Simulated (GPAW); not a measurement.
## Settings that the conductance of cyanobenzenedithiol between two Al chains needs

Aim: the cheapest settings that leave the conductance of cyanobenzenedithiol between two Al chains unchanged.

Main program and level: GPAW 26.7.0; GPAW LCAO, PAW setups; Landauer transmission from Green's functions with principal layers (ASE), zero bias.

## (1) The structure

The cell holds 25 atoms: 12 Al, 2 S, 7 C, 3 H and 1 N. Cell: a = 13.237 Å, b = 9.000 Å, c = 35.892 Å, α = 90.0°, β = 90.0°, γ = 90.0°. Regions: left lead, 6 atoms (6 Al); channel, 13 atoms (2 S, 7 C, 3 H and 1 N); right lead, 6 atoms (6 Al). Vacuum lies along a and b. The structure is stacked along c, and the current runs across the ab planes.

## (2) The reference run

All settings start at ordinary values; they are then varied in turn, with meshes following the cell where its length changes.

The input, run.py:

```python
import json
import numpy as np
from ase import Atoms
from ase.transport.calculators import TransportCalculator
from gpaw import GPAW, FermiDirac
from gpaw.lcao.tools import get_lcao_hamiltonian
from scipy.linalg import eigh

# The junction with lead layers at both ends, along the third cell vector
device = Atoms(
    ['Al', 'Al', 'Al', 'Al', 'Al', 'Al', 'S', 'C', 'H', 'H', 'C', 'C', 'C', 'C', 'H', 'C', 'C', 'N', 'S', 'Al', 'Al', 'Al', 'Al', 'Al', 'Al'],
    positions=[
        [6.61859, 4.50000, 1.20000],
        [6.61859, 4.50000, 3.60000],
        [6.61859, 4.50000, 6.00000],
        [6.61859, 4.50000, 8.40000],
        [6.61859, 4.50000, 10.80000],
        [6.61859, 4.50000, 13.20000],
        [5.36935, 5.44673, 14.74373],
        [5.40274, 5.40575, 16.52058],
        [7.55512, 5.42900, 16.66332],
        [3.25000, 5.40956, 16.71489],
        [6.61528, 5.40545, 17.21366],
        [4.20563, 5.39742, 17.23603],
        [6.63575, 5.38463, 18.61900],
        [4.21875, 5.37581, 18.63392],
        [3.26868, 5.37180, 19.16635],
        [7.91099, 5.38503, 19.27497],
        [5.42992, 5.36224, 19.33922],
        [8.94621, 5.36707, 19.79908],
        [5.33056, 5.35292, 21.12550],
        [6.61859, 4.50000, 22.69187],
        [6.61859, 4.50000, 25.09187],
        [6.61859, 4.50000, 27.49187],
        [6.61859, 4.50000, 29.89187],
        [6.61859, 4.50000, 32.29187],
        [6.61859, 4.50000, 34.69187]],
    cell=[[13.23718, 0.0, 0.0], [0.0, 9.0, 0.0], [0.0, 0.0, 35.89187]],
    pbc=True)

# One principal layer of the lead: the first 4 atoms of the device
lead = Atoms(
    ['Al', 'Al', 'Al', 'Al'],
    positions=[
        [6.61859, 4.50000, 1.20000],
        [6.61859, 4.50000, 3.60000],
        [6.61859, 4.50000, 6.00000],
        [6.61859, 4.50000, 8.40000]],
    cell=[[13.23718, 0.0, 0.0], [0.0, 9.0, 0.0], [0.0, 0.0, 9.6]],
    pbc=True)

settings = dict(mode='lcao', basis='szp(dzp)', xc='LDA', h=0.18,
                occupations=FermiDirac(0.1), maxiter=250,
                mixer=dict(beta=0.1, nmaxold=8, weight=100.0),
                convergence=dict(density=0.0001))
energies = np.arange(-2, 2 + 1e-9, 0.05)
eta = 0.0001
n1, n2 = 1, 1
# k and -k transmit alike, so half of the mesh across the current serves
mesh = [(i, j) for i in range(n1) for j in range(n2) if (i, j) <= (-i % n1, -j % n2)]
weights = np.array([1 if (i, j) == (-i % n1, -j % n2) else 2 for i, j in mesh]) / (n1 * n2)

# [... helper functions left out ...]
fermi_lead = ground_state(lead, (1, 1, 12), 'lead.txt')
fermi_device = ground_state(device, (1, 1, 2), 'device.txt')
# [... loop over the mesh left out, but for ...]
        # Shift the lead onto the potential of the device's first layer
        shift = ((H[:, 0, 0] - H0[:, 0, 0]) / S0[0, 0]).real.mean()
# [...]
kT = 8.617333e-5 * 300
bias = [0.1, 0.2, 0.5, 1.0, 1.5, 2.0]
# [... integrals and printing left out ...]
```

The run is started by

```
$ OMP_NUM_THREADS=1 OPENBLAS_NUM_THREADS=1 python run.py
```

The log of the run:

```text
basis functions: device 210, principal layer 36
Fermi level: lead -4.0876 eV, device -3.9569 eV; lead shifted by -0.0007 eV
largest coupling past the next layer 9.93e-16 eV, largest misfit of the first layer 0.034 eV
  E-E_F (eV)   T (one spin)  channels
    -2.000    2.2905e-01    1.0000
    -1.950    6.7325e-02    1.0000
    -1.900    2.8998e-02    1.0000
    -1.850    1.5156e-02    1.0000
    -1.800    8.8311e-03    1.0000
    -1.750    5.4903e-03    1.0000
    -1.700    3.5448e-03    1.0000
    -1.650    2.3289e-03    1.0000
    -1.600    1.5266e-03    1.0000
    -1.550    9.7327e-04    1.0000
    -1.500    5.7701e-04    1.0000
    -1.450    2.8327e-04    1.0000
    -1.400    5.8207e-05    1.0000
    -1.350    4.7262e-11    0.0000
    -1.300    7.5448e-12    0.0000
    -1.250    2.4892e-12    0.0000
[...]
1.650    8.4331e-01    3.0000
     1.700    7.1885e-01    3.0000
     1.750    5.9953e-01    3.0000
     1.800    4.9680e-01    3.0000
     1.850    4.1309e-01    3.0000
     1.900    3.4665e-01    3.0000
     1.950    2.9447e-01    3.0000
     2.000    2.5364e-01    3.0000
conductance at 300 K: 0.19292 G0 a cell; thermopower -24.46 uV/K
current from the zero-bias T(E) at 0.1 V: 1.4944 uA
current from the zero-bias T(E) at 0.2 V: 2.9886 uA
current from the zero-bias T(E) at 0.5 V: 7.5476 uA
current from the zero-bias T(E) at 1.0 V: 14.17 uA
current from the zero-bias T(E) at 1.5 V: 18.952 uA
current from the zero-bias T(E) at 2.0 V: 21.423 uA
```

It took 3.3 min on 1 thread of Arm Neoverse N1, shared host; peak memory 2.1 GiB.

Numbers from this step:

* conductance: 0.1929 G₀
* thermopower: -24.46 μV/K
* largest coupling past the next principal layer: 9.93e-16 eV
* largest misfit of the first principal layer: 0.03359 eV
* shift that aligns the lead: -7.46e-4 eV
* basis functions of the junction: 210
* basis functions of a principal layer: 36
* transmission at the Fermi level (one spin): 0.1936
* open channels of the lead at the Fermi level (one spin): 2

One spin. Table of transmission, zone mean by energy, zero at the Fermi level:

```csv
energy (eV),"transmission, zone mean"
-2.000,0.229
-1.800,0.00883
-1.600,0.00153
-1.400,5.8e-5
-1.200,1.1e-12
-1.000,0
-0.800,0
-0.600,0
-0.400,8.5e-11
-0.200,0.0682
0.000,0.194
0.200,0.328
0.300,0.380
0.400,0.337
0.600,0.190
0.750,0.417
0.800,0.0850
1.000,0.149
1.200,0.350
1.400,0.772
1.550,1.00
1.600,0.948
1.800,0.497
2.000,0.254
```

Crossings of the lead's bands, unfolded to its shortest repeat. The open channels, zone mean by energy, zero at the Fermi level:

energy (eV), open channels, zone mean and a bar:
```
   -2.000       1.00 ##########
   -1.800       1.00 ##########
   -1.600       1.00 ##########
   -1.400       1.00 ##########
   -1.200       0.00 
   -1.000       0.00 
   -0.800       0.00 
   -0.600       0.00 
   -0.400       0.00 
   -0.200       2.00 ####################
    0.000       2.00 ####################
    0.200       2.00 ####################
    0.400       2.00 ####################
    0.600       2.00 ####################
    0.800       3.00 ##############################
    1.000       3.00 ##############################
    1.200       3.00 ##############################
    1.400       3.00 ##############################
    1.600       3.00 ##############################
    1.800       3.00 ##############################
    2.000       3.00 ##############################
```

Not self-consistent under bias; the bias window is split evenly. Table of current through one cell, from the zero-bias transmission by bias:

```csv
bias (V),"current through one cell, from the zero-bias transmission (μA)"
0.100,1.49
0.200,2.99
0.500,7.55
1.000,14.2
1.500,19.0
2.000,21.4
```

Couplings past the next layer reach 9.9e-16 eV, small enough to drop; the matrix elements of the cell's first layer differ from the bulk lead's by up to 0.034 eV. That layer keeps its own values in the calculation, and only beyond it is the lead taken as perfect. The Fermi levels of lead and junction count from different zeros of potential, one for each periodic cell; with both set to zero, the small remaining shift is what aligns them. By hand: G = 0.1929 × 77.48 μS = 14.9 μS, a resistance of 66.9 kΩ; at 0.1 V a linear junction would pass 1.49 μA, and the integral over the bias window gives 1.49 μA. Mott's formula, S = -(π²/3)(k_B²T/e) d ln T/dE, has the prefactor 7.33 μV/K·eV at 300 K; T = 0.1614 at -0.05 eV and 0.2251 at 0.05 eV give a slope of 3.33 per eV and S = -24.4 μV/K, beside -24.5 μV/K from the thermal integral, which interpolates the same grid.

## (3) Varying the k-points along the lead: lead_nz = 2

The lead's own mesh along the current sets its density and potential; where the lead is aligned to the junction's end layer, a rigid shift drops out.

run.py: that of step 2 with these lines changed.

```diff
@@ -63,3 +63,3 @@
 # [... helper functions left out ...]
-fermi_lead = ground_state(lead, (1, 1, 12), 'lead.txt')
+fermi_lead = ground_state(lead, (1, 1, 2), 'lead.txt')
 fermi_device = ground_state(device, (1, 1, 2), 'device.txt')
```

The log of the run:

```text
basis functions: device 210, principal layer 36
Fermi level: lead -4.0944 eV, device -3.9569 eV; lead shifted by -0.0322 eV
largest coupling past the next layer 1.59e-15 eV, largest misfit of the first layer 0.042 eV
  E-E_F (eV)   T (one spin)  channels
    -2.000    2.2887e-01    1.0000
    -1.950    6.6991e-02    1.0000
    -1.900    2.8763e-02    1.0000
    -1.850    1.4992e-02    1.0000
    -1.800    8.7142e-03    1.0000
    -1.750    5.4066e-03    1.0000
    -1.700    3.4858e-03    1.0000
    -1.650    2.2891e-03    1.0000
    -1.600    1.5024e-03    1.0000
    -1.550    9.6217e-04    1.0000
    -1.500    5.7716e-04    1.0000
    -1.450    2.9330e-04    1.0000
    -1.400    7.7073e-05    1.0000
    -1.350    6.3621e-11    0.0000
    -1.300    8.5594e-12    0.0000
    -1.250    2.6993e-12    0.0000
[...]
1.650    8.4124e-01    3.0000
     1.700    7.1586e-01    3.0000
     1.750    5.9643e-01    3.0000
     1.800    4.9422e-01    3.0000
     1.850    4.1131e-01    3.0000
     1.900    3.4568e-01    3.0000
     1.950    2.9421e-01    3.0000
     2.000    2.5391e-01    3.0000
conductance at 300 K: 0.1924 G0 a cell; thermopower -26.03 uV/K
current from the zero-bias T(E) at 0.1 V: 1.4906 uA
current from the zero-bias T(E) at 0.2 V: 2.9827 uA
current from the zero-bias T(E) at 0.5 V: 7.5567 uA
current from the zero-bias T(E) at 1.0 V: 14.17 uA
current from the zero-bias T(E) at 1.5 V: 18.934 uA
current from the zero-bias T(E) at 2.0 V: 21.411 uA
```

The job ended after 3.3 min (1 thread; peak memory 2.1 GiB).

Numbers from this step:

```yaml
conductance: 0.1924 G₀
thermopower: -26.03 μV/K
largest_coupling_past_the_next_principal_layer: 1.59e-15 eV
largest_misfit_of_the_first_principal_layer: 0.04179 eV
shift_that_aligns_the_lead: -0.03219 eV
transmission_at_the_fermi_level_one_spin: 0.1932
```

One spin. Transmission, zone mean against energy, zero at the Fermi level:

```csv
energy (eV),"transmission, zone mean"
-2.000,0.229
-1.800,0.00871
-1.600,0.00150
-1.400,7.7e-5
-1.200,1.2e-12
-1.000,0
-0.800,0
-0.600,0
-0.400,1.7e-10
-0.200,0.0705
0.000,0.193
0.200,0.328
0.300,0.379
0.400,0.338
0.600,0.187
0.750,0.415
0.800,0.0848
1.000,0.150
1.200,0.350
1.400,0.769
1.550,1.00
1.600,0.948
1.800,0.494
2.000,0.254
```

Crossings of the lead's bands, unfolded to its shortest repeat. The open channels, zone mean by energy, zero at the Fermi level:

```csv
energy (eV),"open channels, zone mean"
-2.00,1
-1.85,1
-1.70,1
-1.60,1
-1.45,1
-1.30,0
-1.15,0
-1.05,0
-0.90,0
-0.75,0
-0.60,0
-0.50,0
-0.35,2
-0.20,2
-0.05,2
0.00,2
0.05,2
0.20,2
0.35,2
0.50,2
0.60,2
0.75,3
0.90,3
1.05,3
1.15,3
1.30,3
1.45,3
1.60,3
1.70,3
1.85,3
2.00,3
```

Not self-consistent under bias; the bias window is split evenly. The current through one cell, from the zero-bias transmission by bias:

```csv
bias (V),"current through one cell, from the zero-bias transmission (μA)"
0.100,1.49
0.200,2.98
0.500,7.56
1.000,14.2
1.500,18.9
2.000,21.4
```

The conductance, 0.192 G₀, lies 0.3 % below that of the base run.

## (4) Varying the k-points along the lead: lead_nz = 4

run.py: that of step 3 with these lines changed.

```diff
@@ -63,3 +63,3 @@
 # [... helper functions left out ...]
-fermi_lead = ground_state(lead, (1, 1, 2), 'lead.txt')
+fermi_lead = ground_state(lead, (1, 1, 4), 'lead.txt')
 fermi_device = ground_state(device, (1, 1, 2), 'device.txt')
```

The log of the run:

```text
basis functions: device 210, principal layer 36
Fermi level: lead -4.0921 eV, device -3.9569 eV; lead shifted by -0.0068 eV
largest coupling past the next layer 1.59e-15 eV, largest misfit of the first layer 0.034 eV
  E-E_F (eV)   T (one spin)  channels
    -2.000    2.2904e-01    1.0000
    -1.950    6.7299e-02    1.0000
    -1.900    2.8980e-02    1.0000
    -1.850    1.5144e-02    1.0000
    -1.800    8.8220e-03    1.0000
    -1.750    5.4837e-03    1.0000
    -1.700    3.5402e-03    1.0000
    -1.650    2.3258e-03    1.0000
    -1.600    1.5247e-03    1.0000
    -1.550    9.7241e-04    1.0000
    -1.500    5.7704e-04    1.0000
    -1.450    2.8409e-04    1.0000
    -1.400    5.9743e-05    1.0000
    -1.350    4.8274e-11    0.0000
    -1.300    7.6162e-12    0.0000
    -1.250    2.5045e-12    0.0000
[...]
1.650    8.4316e-01    3.0000
     1.700    7.1863e-01    3.0000
     1.750    5.9930e-01    3.0000
     1.800    4.9661e-01    3.0000
     1.850    4.1296e-01    3.0000
     1.900    3.4657e-01    3.0000
     1.950    2.9446e-01    3.0000
     2.000    2.5366e-01    3.0000
conductance at 300 K: 0.19288 G0 a cell; thermopower -24.57 uV/K
current from the zero-bias T(E) at 0.1 V: 1.4941 uA
current from the zero-bias T(E) at 0.2 V: 2.9881 uA
current from the zero-bias T(E) at 0.5 V: 7.5483 uA
current from the zero-bias T(E) at 1.0 V: 14.17 uA
current from the zero-bias T(E) at 1.5 V: 18.95 uA
current from the zero-bias T(E) at 2.0 V: 21.422 uA
```

It took 3.4 min on 1 thread; peak memory 2.1 GiB.

Numbers from this step:

| Item | Value |
| --- | --- |
| conductance | 0.1929 G₀ |
| thermopower | -24.57 μV/K |
| largest misfit of the first principal layer | 0.03419 eV |
| shift that aligns the lead | -0.006848 eV |
| transmission at the Fermi level (one spin) | 0.1936 |

One spin. The transmission, zone mean by energy, zero at the Fermi level:

```csv
energy (eV),"transmission, zone mean"
-2.00,0.229
-1.85,0.0151
-1.70,0.00354
-1.60,0.00152
-1.45,2.8e-4
-1.30,7.6e-12
-1.15,0
-1.05,0
-0.90,0
-0.75,0
-0.60,0
-0.50,0
-0.35,0.00853
-0.20,0.0684
-0.05,0.161
0.00,0.194
0.05,0.225
0.20,0.328
0.30,0.380
0.35,0.373
0.50,0.240
0.60,0.190
0.75,0.417
0.90,0.0806
1.05,0.188
1.15,0.285
1.30,0.528
1.45,0.894
1.55,1.00
1.60,0.948
1.70,0.719
1.85,0.413
2.00,0.254
```

Crossings of the lead's bands, unfolded to its shortest repeat. Table of open channels, zone mean by energy, zero at the Fermi level:

```csv
energy (eV),"open channels, zone mean"
-2.00,1
-1.90,1
-1.80,1
-1.70,1
-1.55,1
-1.45,1
-1.35,0
-1.25,0
-1.15,0
-1.05,0
-0.90,0
-0.80,0
-0.70,0
-0.60,0
-0.50,0
-0.40,0
-0.25,2
-0.15,2
-0.05,2
0.00,2
0.05,2
0.15,2
0.25,2
0.40,2
0.50,2
0.60,2
0.70,3
0.80,3
0.90,3
1.05,3
1.15,3
1.25,3
1.35,3
1.45,3
1.55,3
1.70,3
1.80,3
1.90,3
2.00,3
```

Not self-consistent under bias; the bias window is split evenly. Current through one cell, from the zero-bias transmission against bias:

```csv
bias (V),"current through one cell, from the zero-bias transmission (μA)"
0.100,1.49
0.200,2.99
0.500,7.55
1.000,14.2
1.500,19.0
2.000,21.4
```

The conductance equals that of the base run to 0.2 %.

## (5) K-points along the lead: lead_nz = 8

run.py: that of step 4 with these lines changed.

```diff
@@ -63,3 +63,3 @@
 # [... helper functions left out ...]
-fermi_lead = ground_state(lead, (1, 1, 4), 'lead.txt')
+fermi_lead = ground_state(lead, (1, 1, 8), 'lead.txt')
 fermi_device = ground_state(device, (1, 1, 2), 'device.txt')
```

The log of the run:

```text
basis functions: device 210, principal layer 36
Fermi level: lead -4.0877 eV, device -3.9569 eV; lead shifted by -0.0008 eV
largest coupling past the next layer 1.40e-15 eV, largest misfit of the first layer 0.034 eV
  E-E_F (eV)   T (one spin)  channels
    -2.000    2.2905e-01    1.0000
    -1.950    6.7325e-02    1.0000
    -1.900    2.8998e-02    1.0000
[...]
1.950    2.9447e-01    3.0000
     2.000    2.5364e-01    3.0000
conductance at 300 K: 0.19292 G0 a cell; thermopower -24.46 uV/K
current from the zero-bias T(E) at 0.1 V: 1.4944 uA
current from the zero-bias T(E) at 0.2 V: 2.9885 uA
current from the zero-bias T(E) at 0.5 V: 7.5476 uA
current from the zero-bias T(E) at 1.0 V: 14.17 uA
current from the zero-bias T(E) at 1.5 V: 18.952 uA
current from the zero-bias T(E) at 2.0 V: 21.423 uA
```

It took 3.3 min on 1 thread; peak memory 2.1 GiB.

The conductance equals that of the base run to 0.2 %.

## (6) Varying the k-points along the lead: lead_nz = 30

run.py: that of step 5 with these lines changed.

```diff
@@ -63,3 +63,3 @@
 # [... helper functions left out ...]
-fermi_lead = ground_state(lead, (1, 1, 8), 'lead.txt')
+fermi_lead = ground_state(lead, (1, 1, 30), 'lead.txt')
 fermi_device = ground_state(device, (1, 1, 2), 'device.txt')
```

The log of the run:

```text
basis functions: device 210, principal layer 36
Fermi level: lead -4.0876 eV, device -3.9569 eV; lead shifted by -0.0007 eV
largest coupling past the next layer 1.40e-15 eV, largest misfit of the first layer 0.034 eV
  E-E_F (eV)   T (one spin)  channels
    -2.000    2.2905e-01    1.0000
    -1.950    6.7325e-02    1.0000
    -1.900    2.8998e-02    1.0000
[...]
1.950    2.9447e-01    3.0000
     2.000    2.5364e-01    3.0000
conductance at 300 K: 0.19292 G0 a cell; thermopower -24.46 uV/K
current from the zero-bias T(E) at 0.1 V: 1.4944 uA
current from the zero-bias T(E) at 0.2 V: 2.9886 uA
current from the zero-bias T(E) at 0.5 V: 7.5476 uA
current from the zero-bias T(E) at 1.0 V: 14.17 uA
current from the zero-bias T(E) at 1.5 V: 18.952 uA
current from the zero-bias T(E) at 2.0 V: 21.423 uA
```

It took 3.6 min on 1 thread; peak memory 2.1 GiB.

One spin. The transmission, zone mean by energy, zero at the Fermi level:

```csv
energy (eV),"transmission, zone mean"
-2.00,0.229
-1.85,0.0152
-1.70,0.00354
-1.60,0.00153
-1.45,2.8e-4
-1.30,7.5e-12
-1.15,0
-1.05,0
-0.90,0
-0.75,0
-0.60,0
-0.50,0
-0.35,0.00880
-0.20,0.0682
-0.05,0.161
0.00,0.194
0.05,0.225
0.20,0.328
0.30,0.380
0.35,0.373
0.50,0.240
0.60,0.190
0.75,0.417
0.90,0.0805
1.05,0.188
1.15,0.285
1.30,0.528
1.45,0.894
1.55,1.00
1.60,0.948
1.70,0.719
1.85,0.413
2.00,0.254
```

The conductance equals that of the base run to 0.2 %.

## (7) Convergence in the k-points along the lead

The runs and the base run on one axis.

This step: convergence of the conductance (GPAW 26.7.0).

Table of conductance by k-points along the lead:

```csv
k-points along the lead,conductance (G₀)
2.0,0.192
4.0,0.193
8.0,0.193
12.0,0.193
30.0,0.193
```

(Part 1 of 5 ends here.)

[Logs are printed without paths, hosts, clocks, repeated set-up lines and the standing remarks that a program may print on its own settings, such as how far it seeks lower states.]

[Hosts, paths, dates, database ids (printed as entryN), source tags and the programs' standing remarks are cut or masked in the printed files.]
